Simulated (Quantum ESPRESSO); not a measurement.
# Pt(100) under a row of overlayers, part 5 of 11

Wanted: work-function changes of Pt(100) along a row of adsorbates.

Quantum ESPRESSO 7.5; plane-wave DFT, PBE, GBRV ultrasoft pseudopotentials.

So far. Step 6 (Relaxing the ions, Ge overlayer): The relaxation lowers the energy by 43 meV an atom. On the free atoms the largest force ends at 0.016 eV/Å. Step 7 (Self-consistent run, Ge overlayer, with startingpot = …): From atomic densities this run did not converge under open boundaries; a start from the density of a periodic run is one way round.

## (9) Self-consistent run, Ge overlayer

The run with open boundaries is repeated, now from the density of the periodic run.

File Ge.esm.in:

```
&control
  prefix = 'Ge.esm'
  outdir = './out'
  pseudo_dir = './pseudo'
  calculation = 'scf'
  tprnfor = .true.
/
&system
  ibrav = 0
  nat = 6
  ntyp = 2
  ecutwfc = 40
  ecutrho = 200
  occupations = 'smearing'
  smearing = 'mv'
  degauss = 0.02
  assume_isolated = 'esm'
  esm_bc = 'bc1'
/
&electrons
  conv_thr = 1e-07
  mixing_beta = 0.4
  electron_maxstep = 120
  mixing_mode = 'local-TF'
  startingpot = 'file'
/
ATOMIC_SPECIES
  Pt  195.0840  pt_pbe_v1.4.uspp.F.UPF
  Ge  72.6300  ge_pbe_v1.4.uspp.F.UPF
CELL_PARAMETERS angstrom
  2.77185858225127 0.00000000000000 0.00000000000000
  0.00000000000000 2.77185858225127 0.00000000000000
  0.00000000000000 0.00000000000000 26.84000000000000
ATOMIC_POSITIONS crystal
  Pt  0.000000000000 0.000000000000 -0.184195407750
  Pt  0.500000000000 0.500000000000 -0.111170072450
  Pt  0.000000000000 0.000000000000 -0.038144737150
  Pt  0.500000000000 0.500000000000 0.037409475250
  Pt  0.000000000000 0.000000000000 0.115773041850
  Ge  0.500000000000 0.500000000000 0.184195407750
K_POINTS automatic
  10 10 1 0 0 0
```

Command:

```bash
cp -r out/Ge.esm.pre.save out/Ge.esm.save
OMP_NUM_THREADS=1 mpirun -n 4 pw.x -nk 4 -in Ge.esm.in > Ge.esm.out
```

The program printed:

```text
[banner, memory and clock lines left out]
Program PWSCF v.7.5 starts
[citation notice left out]

[...]
Message from routine setup:
[...]
bravais-lattice index     =            0
     lattice parameter (alat)  =       5.2381  a.u.
     unit-cell volume          =    1391.6219 (a.u.)^3
     number of atoms/cell      =            6
     number of atomic types    =            2
     number of electrons       =        94.00
     number of Kohn-Sham states=           56
     kinetic-energy cutoff     =      40.0000  Ry
     charge density cutoff     =     200.0000  Ry
     scf convergence threshold =      1.0E-07
     mixing beta               =       0.4000
     number of iterations used =            8  local-TF  mixing
     Exchange-correlation=  SLA  PW   PBX  PBC
                           (   1   4   3   4   0   0   0)

     Effective Screening Medium Method
     Boundary Conditions: Vacuum-Slab-Vacuum
     total charge in unit cell        =   0.0000
     grid points for fit at edges     =        4

[...]
PseudoPot. # 1 for Pt read from file:
     ./pseudo/pt_pbe_v1.4.uspp.F.UPF
     Pseudo is Ultrasoft + core correction, Zval = 16.0
     Generated by new atomic code, or converted to UPF format
     Using radial grid of  985 points,  6 beta functions with:
                l(1) =   0
                l(2) =   0
                l(3) =   1
                l(4) =   1
                l(5) =   2
                l(6) =   2
     Q(r) pseudized with  8 coefficients,  rinner =    1.300   1.300   1.300
                                                       1.300   1.300

     PseudoPot. # 2 for Ge read from file:
     ./pseudo/ge_pbe_v1.4.uspp.F.UPF
     Pseudo is Ultrasoft + core correction, Zval = 14.0
     Generated by new atomic code, or converted to UPF format
     Using radial grid of  873 points,  6 beta functions with:
                l(1) =   0
                l(2) =   0
                l(3) =   1
                l(4) =   1
                l(5) =   2
                l(6) =   2
     Q(r) pseudized with  8 coefficients,  rinner =    1.400   1.400   1.400
                                                       1.400   1.400

     atomic species   valence    mass     pseudopotential
     Pt               16.00   195.08400     Pt( 1.00)
     Ge               14.00    72.63000     Ge( 1.00)

      8 Sym. Ops. (no inversion) found

[...]
number of k points=    21  Marzari-Vanderbilt smearing, width (Ry)=  0.0200
[...]
Dense  grid:    66601 G-vectors     FFT dimensions: (  24,  24, 240)

     Smooth grid:    47617 G-vectors     FFT dimensions: (  24,  24, 216)

     The initial density is read from file :
     ./out/Ge.esm.save/charge-density

     negative rho (up, down):  9.018E-01 0.000E+00
     Starting wfcs are   69 randomized atomic wfcs

     per-process dynamical memory:    79.6 Mb

     Self-consistent Calculation

     iteration #  1     ecut=    40.00 Ry     beta= 0.40
     Davidson diagonalization with overlap
     c_bands:  5 eigenvalues not converged
     c_bands:  5 eigenvalues not converged
     c_bands:  4 eigenvalues not converged
     c_bands:  4 eigenvalues not converged
     c_bands:  1 eigenvalues not converged
     c_bands:  4 eigenvalues not converged
     ethr =  1.00E-05,  avg # of iterations = 34.2

     negative rho (up, down):  9.011E-01 0.000E+00

     total energy              =   -1267.04663735 Ry
     estimated scf accuracy    <       1.25555470 Ry

     iteration #  2     ecut=    40.00 Ry     beta= 0.40
[...]
negative rho (up, down):  9.013E-01 0.000E+00

[...]
total energy              =   -1267.05690197 Ry
     estimated scf accuracy    <       0.06561325 Ry

     iteration #  3     ecut=    40.00 Ry     beta= 0.40
[...]
c_bands:  4 eigenvalues not converged
     c_bands:  4 eigenvalues not converged
[...]
negative rho (up, down):  9.017E-01 0.000E+00

[...]
total energy              =   -1267.05769685 Ry
     estimated scf accuracy    <       0.02222067 Ry

     iteration #  4     ecut=    40.00 Ry     beta= 0.40
[...]
negative rho (up, down):  9.023E-01 0.000E+00

[...]
total energy              =   -1267.05761048 Ry
     estimated scf accuracy    <       0.00177212 Ry

     iteration #  5     ecut=    40.00 Ry     beta= 0.40
[...]
c_bands:  1 eigenvalues not converged
     c_bands:  1 eigenvalues not converged
     c_bands:  1 eigenvalues not converged
[...]
negative rho (up, down):  9.022E-01 0.000E+00

[...]
total energy              =   -1267.05786188 Ry
     estimated scf accuracy    <       0.00192569 Ry

     iteration #  6     ecut=    40.00 Ry     beta= 0.40
[...]
negative rho (up, down):  9.021E-01 0.000E+00

[...]
total energy              =   -1267.05791127 Ry
     estimated scf accuracy    <       0.00202896 Ry

[...]
iteration # 24     ecut=    40.00 Ry     beta= 0.40
[...]
negative rho (up, down):  9.019E-01 0.000E+00

[...]
total energy              =   -1267.05804048 Ry
     estimated scf accuracy    <       0.00000046 Ry

     iteration # 25     ecut=    40.00 Ry     beta= 0.40
[...]
negative rho (up, down):  9.018E-01 0.000E+00

[...]
total energy              =   -1267.05804325 Ry
     estimated scf accuracy    <       0.00000026 Ry

     iteration # 26     ecut=    40.00 Ry     beta= 0.40
[...]
negative rho (up, down):  9.018E-01 0.000E+00

[...]
total energy              =   -1267.05804691 Ry
     estimated scf accuracy    <       0.00000016 Ry

     iteration # 27     ecut=    40.00 Ry     beta= 0.40
[...]
negative rho (up, down):  9.018E-01 0.000E+00

[...]
End of self-consistent calculation

          k = 0.0000 0.0000 0.0000 (  6007 PWs)   bands (ev):

   -58.1712 -58.1488 -57.9714 -57.9714 -57.9374 -57.9302 -57.9302 -57.8233
   -57.8233 -57.6672 -57.6044 -57.6044 -57.2841 -57.2841 -57.2122 -29.9531
   -29.8029 -29.7510 -29.7358 -29.7358 -17.3663 -14.7400 -13.3822 -12.2174
   -11.9370 -11.5546 -11.4943 -11.0362 -10.4391  -9.6901  -9.1428  -8.5933
    -8.5933  -8.2004  -7.9961  -7.9961  -7.7804  -7.3882  -7.1154  -7.1154
    -7.0540  -6.5754  -6.3006  -6.0027  -5.9636  -5.9636  -5.9161  -5.4349
    -5.1307  -5.0244  -5.0244  -3.8058  -1.2297  -0.3883   0.2986   1.1694

          k = 0.0000 0.1000 0.0000 (  5981 PWs)   bands (ev):

   -58.1651 -58.1468 -57.9975 -57.9775 -57.9692 -57.9262 -57.9142 -57.8491
   -57.8227 -57.6653 -57.6265 -57.6031 -57.3073 -57.2825 -57.2102 -29.9416
   -29.7970 -29.7562 -29.7424 -29.7353 -17.1715 -14.4886 -13.1724 -12.0174
   -11.7467 -11.3746 -11.3124 -10.8770 -10.3101  -9.6079  -9.0387  -8.7011
    -8.5314  -8.4788  -8.3625  -7.9992  -7.8020  -7.4702  -7.2965  -7.0375
    -6.8537  -6.6776  -6.5544  -6.4234  -6.3311  -5.8345  -5.7208  -5.5952
    -5.2718  -4.9525  -4.6559  -2.7501  -1.0497  -0.2846   0.0471   0.5332

[...]
the Fermi energy is    -5.2023 ev

!    total energy              =   -1267.05808201 Ry
     estimated scf accuracy    <       0.00000007 Ry
     smearing contrib. (-TS)   =      -0.00233532 Ry
     internal energy E=F+TS    =   -1267.05574669 Ry

     The total energy is F=E-TS. E is the sum of the following terms:
     one-electron contribution =   29659.19286205 Ry
     hartree contribution      =  -14831.90218512 Ry
     xc contribution           =    -342.79272278 Ry
     ewald contribution        =  -15751.55370084 Ry

     convergence has been achieved in  27 iterations

     negative rho (up, down):  9.018E-01 0.000E+00

     Forces acting on atoms (cartesian axes, Ry/au):

     atom    1 type  1   force =     0.00000000    0.00000000   -0.00128232
     atom    2 type  1   force =     0.00000000    0.00000000   -0.01143936
     atom    3 type  1   force =     0.00000000    0.00000000    0.01342176
     atom    4 type  1   force =     0.00000000    0.00000000   -0.00051326
     atom    5 type  1   force =     0.00000000    0.00000000    0.00063495
     atom    6 type  2   force =     0.00000000    0.00000000   -0.00148842

     Total force =     0.017763     Total SCF correction =     0.002418
     SCF correction compared to forces is large: reduce conv_thr to get better values

[...]
```

Wall time 2.5 min (4 MPI ranks of Arm Neoverse V1, shared host); peak memory 0.66 GiB; 9.9 min of CPU time.

This step gave:

```
free energy                                                    : -17239.2034 eV
Fermi energy                                                   : -5.202 eV
vacuum line at the lower end of the cell, over the Fermi level : 5.695 eV
vacuum line at the upper end of the cell, over the Fermi level : 4.710 eV
```

The potential energy, planar mean oscillates, so the rows of the table below give means over windows of 2.02 Å about each position, cut where the curve ends. Its maxima inside the range that stand out by 2 % of the span (Å: eV): -4.0: -2.48, -2.0: -2.62, 0.0: -1.79, 2.0: -1.25, 4.0: -4.30. Its minima: -4.9: -20.9, -3.0: -21.3, -1.0: -21.3, 1.0: -21.2, 3.1: -21.6, 4.9: -12.3.

Electrostatic potential energy of an electron; zero at the Fermi level. Potential energy, planar mean against z; means over each step:

```csv
z (Å),"potential energy, planar mean (eV)"
-12.41,5.69
-10.39,5.69
-8.37,5.68
-6.35,1.69
-4.33,-12.1
-2.31,-12.6
-0.29,-11.7
1.73,-11.0
3.75,-12.7
5.77,-3.19
7.79,4.64
9.81,4.71
11.83,4.71
```

The covered face stands at 4.71 eV against 5.70 eV when clean.

Inside the slab this potential holds the local part of the pseudopotentials, which can be repulsive at the nuclei; only its value in the vacuum has a meaning of its own.

## (10) Projections on atomic orbitals, Ge overlayer

File Ge.pdos.in:

```
&projwfc
  prefix = 'Ge.esm'
  outdir = './out'
  filpdos = 'Ge.pdos'
  Emin = -13.202
  Emax = -1.202
  DeltaE = 0.1
  ngauss = 0
  degauss = 0.01
/
```

Command:

```bash
OMP_NUM_THREADS=1 mpirun -n 4 projwfc.x -in Ge.pdos.in > Ge.pdos.out
```

The program printed:

```text
[banner, memory and clock lines left out]
Program PROJWFC v.7.5 starts

          URL

     ./out/Ge.esm.save/

     IMPORTANT: XC functional enforced from input :
     Exchange-correlation= PBE
                           (   1   4   3   4   0   0   0)
     Any further DFT definition will be discarded
     Please, verify this is what you really want

     negative rho (up, down):  9.018E-01 0.000E+00

     Gaussian broadening (read from input): ngauss,degauss=   0    0.010000

     Calling projwave ....
     one sub-group per band group will be used

     linear algebra parallelized on   4 procs

  Problem Sizes
  natomwfc =           69
  nx       =           35
  nbnd     =           56
  nkstot   =           21
  npwx     =         1588
  nkb      =          108

     Atomic states used for projection
     (read from pseudopotential files):

     state #   1: atom   1 (Pt ), wfc  1 (l=1 m= 1)
     state #   2: atom   1 (Pt ), wfc  1 (l=1 m= 2)
     state #   3: atom   1 (Pt ), wfc  1 (l=1 m= 3)
     state #   4: atom   1 (Pt ), wfc  2 (l=2 m= 1)
     state #   5: atom   1 (Pt ), wfc  2 (l=2 m= 2)
     state #   6: atom   1 (Pt ), wfc  2 (l=2 m= 3)
     state #   7: atom   1 (Pt ), wfc  2 (l=2 m= 4)
     state #   8: atom   1 (Pt ), wfc  2 (l=2 m= 5)
     state #   9: atom   1 (Pt ), wfc  3 (l=0 m= 1)
     state #  10: atom   1 (Pt ), wfc  4 (l=1 m= 1)
     state #  11: atom   1 (Pt ), wfc  4 (l=1 m= 2)
     state #  12: atom   1 (Pt ), wfc  4 (l=1 m= 3)
     state #  13: atom   2 (Pt ), wfc  1 (l=1 m= 1)
     state #  14: atom   2 (Pt ), wfc  1 (l=1 m= 2)
     state #  15: atom   2 (Pt ), wfc  1 (l=1 m= 3)
     state #  16: atom   2 (Pt ), wfc  2 (l=2 m= 1)
     state #  17: atom   2 (Pt ), wfc  2 (l=2 m= 2)
     state #  18: atom   2 (Pt ), wfc  2 (l=2 m= 3)
     state #  19: atom   2 (Pt ), wfc  2 (l=2 m= 4)
     state #  20: atom   2 (Pt ), wfc  2 (l=2 m= 5)
     state #  21: atom   2 (Pt ), wfc  3 (l=0 m= 1)
     state #  22: atom   2 (Pt ), wfc  4 (l=1 m= 1)
     state #  23: atom   2 (Pt ), wfc  4 (l=1 m= 2)
     state #  24: atom   2 (Pt ), wfc  4 (l=1 m= 3)
     state #  25: atom   3 (Pt ), wfc  1 (l=1 m= 1)
     state #  26: atom   3 (Pt ), wfc  1 (l=1 m= 2)
     state #  27: atom   3 (Pt ), wfc  1 (l=1 m= 3)
     state #  28: atom   3 (Pt ), wfc  2 (l=2 m= 1)
     state #  29: atom   3 (Pt ), wfc  2 (l=2 m= 2)
     state #  30: atom   3 (Pt ), wfc  2 (l=2 m= 3)
     state #  31: atom   3 (Pt ), wfc  2 (l=2 m= 4)
     state #  32: atom   3 (Pt ), wfc  2 (l=2 m= 5)
     state #  33: atom   3 (Pt ), wfc  3 (l=0 m= 1)
     state #  34: atom   3 (Pt ), wfc  4 (l=1 m= 1)
     state #  35: atom   3 (Pt ), wfc  4 (l=1 m= 2)
     state #  36: atom   3 (Pt ), wfc  4 (l=1 m= 3)
     state #  37: atom   4 (Pt ), wfc  1 (l=1 m= 1)
     state #  38: atom   4 (Pt ), wfc  1 (l=1 m= 2)
     state #  39: atom   4 (Pt ), wfc  1 (l=1 m= 3)
     state #  40: atom   4 (Pt ), wfc  2 (l=2 m= 1)
     state #  41: atom   4 (Pt ), wfc  2 (l=2 m= 2)
     state #  42: atom   4 (Pt ), wfc  2 (l=2 m= 3)
     state #  43: atom   4 (Pt ), wfc  2 (l=2 m= 4)
     state #  44: atom   4 (Pt ), wfc  2 (l=2 m= 5)
     state #  45: atom   4 (Pt ), wfc  3 (l=0 m= 1)
     state #  46: atom   4 (Pt ), wfc  4 (l=1 m= 1)
     state #  47: atom   4 (Pt ), wfc  4 (l=1 m= 2)
     state #  48: atom   4 (Pt ), wfc  4 (l=1 m= 3)
     state #  49: atom   5 (Pt ), wfc  1 (l=1 m= 1)
     state #  50: atom   5 (Pt ), wfc  1 (l=1 m= 2)
     state #  51: atom   5 (Pt ), wfc  1 (l=1 m= 3)
     state #  52: atom   5 (Pt ), wfc  2 (l=2 m= 1)
     state #  53: atom   5 (Pt ), wfc  2 (l=2 m= 2)
     state #  54: atom   5 (Pt ), wfc  2 (l=2 m= 3)
     state #  55: atom   5 (Pt ), wfc  2 (l=2 m= 4)
     state #  56: atom   5 (Pt ), wfc  2 (l=2 m= 5)
     state #  57: atom   5 (Pt ), wfc  3 (l=0 m= 1)
     state #  58: atom   5 (Pt ), wfc  4 (l=1 m= 1)
     state #  59: atom   5 (Pt ), wfc  4 (l=1 m= 2)
     state #  60: atom   5 (Pt ), wfc  4 (l=1 m= 3)
     state #  61: atom   6 (Ge ), wfc  1 (l=2 m= 1)
     state #  62: atom   6 (Ge ), wfc  1 (l=2 m= 2)
     state #  63: atom   6 (Ge ), wfc  1 (l=2 m= 3)
     state #  64: atom   6 (Ge ), wfc  1 (l=2 m= 4)
     state #  65: atom   6 (Ge ), wfc  1 (l=2 m= 5)
     state #  66: atom   6 (Ge ), wfc  2 (l=0 m= 1)
     state #  67: atom   6 (Ge ), wfc  3 (l=1 m= 1)
     state #  68: atom   6 (Ge ), wfc  3 (l=1 m= 2)
     state #  69: atom   6 (Ge ), wfc  3 (l=1 m= 3)

[... projections of each state ...]
Lowdin Charges:

     Atom #   1: total charge =  15.9678, s =  0.4489,
     Atom #   1: total charge =  15.9678, p =  6.7892, pz=  2.1824, px=  2.3034, py=  2.3034,
     Atom #   1: total charge =  15.9678, d =  8.7297, dz2=  1.8456, dxz=  1.7432, dyz=  1.7432, dx2-y2=  1.5914, dxy=  1.8063,
     Atom #   2: total charge =  16.0075, s =  0.3540,
     Atom #   2: total charge =  16.0075, p =  7.0297, pz=  2.3642, px=  2.3328, py=  2.3328,
     Atom #   2: total charge =  16.0075, d =  8.6238, dz2=  1.8280, dxz=  1.6390, dyz=  1.6390, dx2-y2=  1.6796, dxy=  1.8381,
     Atom #   3: total charge =  15.9901, s =  0.3495,
     Atom #   3: total charge =  15.9901, p =  6.9986, pz=  2.3362, px=  2.3312, py=  2.3312,
     Atom #   3: total charge =  15.9901, d =  8.6419, dz2=  1.8062, dxz=  1.6743, dyz=  1.6743, dx2-y2=  1.6613, dxy=  1.8259,
     Atom #   4: total charge =  16.0460, s =  0.3591,
     Atom #   4: total charge =  16.0460, p =  6.9911, pz=  2.3290, px=  2.3310, py=  2.3310,
     Atom #   4: total charge =  16.0460, d =  8.6958, dz2=  1.7863, dxz=  1.7201, dyz=  1.7201, dx2-y2=  1.6238, dxy=  1.8456,
     Atom #   5: total charge =  16.3639, s =  0.4411,
     Atom #   5: total charge =  16.3639, p =  7.1549, pz=  2.3922, px=  2.3813, py=  2.3813,
     Atom #   5: total charge =  16.3639, d =  8.7680, dz2=  1.7671, dxz=  1.7395, dyz=  1.7395, dx2-y2=  1.6702, dxy=  1.8517,
     Atom #   6: total charge =  13.5370, s =  1.4299,
     Atom #   6: total charge =  13.5370, p =  2.1094, pz=  0.8450, px=  0.6322, py=  0.6322,
     Atom #   6: total charge =  13.5370, d =  9.9977, dz2=  1.9997, dxz=  1.9995, dyz=  1.9995, dx2-y2=  1.9994, dxy=  1.9996,
     Spilling Parameter:   0.0009

Note: The following floating-point exceptions are signalling: IEEE_DIVIDE_BY_ZERO IEEE_UNDERFLOW_FLAG
Note: The following floating-point exceptions are signalling: IEEE_DIVIDE_BY_ZERO IEEE_UNDERFLOW_FLAG
Note: The following floating-point exceptions are signalling: IEEE_DIVIDE_BY_ZERO IEEE_UNDERFLOW_FLAG
Note: The following floating-point exceptions are signalling: IEEE_DIVIDE_BY_ZERO IEEE_UNDERFLOW_FLAG
```

Elapsed: 1.8 s, on 4 MPI ranks; peak memory 0.09 GiB; 7 s of CPU time.

Read from the output:

| Property | Result |
| --- | --- |
| spilling of the projection | 9.00e-4 |

Projected DOS an atom over height of the atomic layer and energy from the Fermi level. Columns are the atomic layers from the bottom up.

Ten even steps from '_' (0.08 states/eV) to '@' (2.50 states/eV), each cell a mean:
```
..____..__..
..____..__..
------::::..
##%%%%++==..
##====**--__
@@++==++::..
%%====**==..
%%==++##++::
##--==--++..
##====++@@..
++**++++**__
**%%@@##**__
==++**####..
==++++++**__
--++====**..
::++--====__
--##==++**__
::****==--__
__----::::__
__..::....__
________..__
____________
```
Columns: height of the atomic layer (Å) from -4.94 to 4.94 (not evenly spaced); rows upwards: energy from the Fermi level (eV) from -8.00 to 1.40.

The atomic orbitals miss 0.1 % of the occupied states; for empty states the projections can miss much more.

(Part 5 of 11 ends here.)

[Logs are printed without paths, hosts, clocks, repeated set-up lines and the standing remarks that a program may print on its own settings, such as how far it seeks lower states.]

[Hosts, paths, dates, database ids (printed as entryN), source tags and the programs' standing remarks are cut or masked in the printed files.]

[Maps of the electrostatic potential energy from the unnamed code leave out the sawtooth potential of an applied field or a dipole correction, so their vacuum need not be flat; planar profiles and work functions include it.]
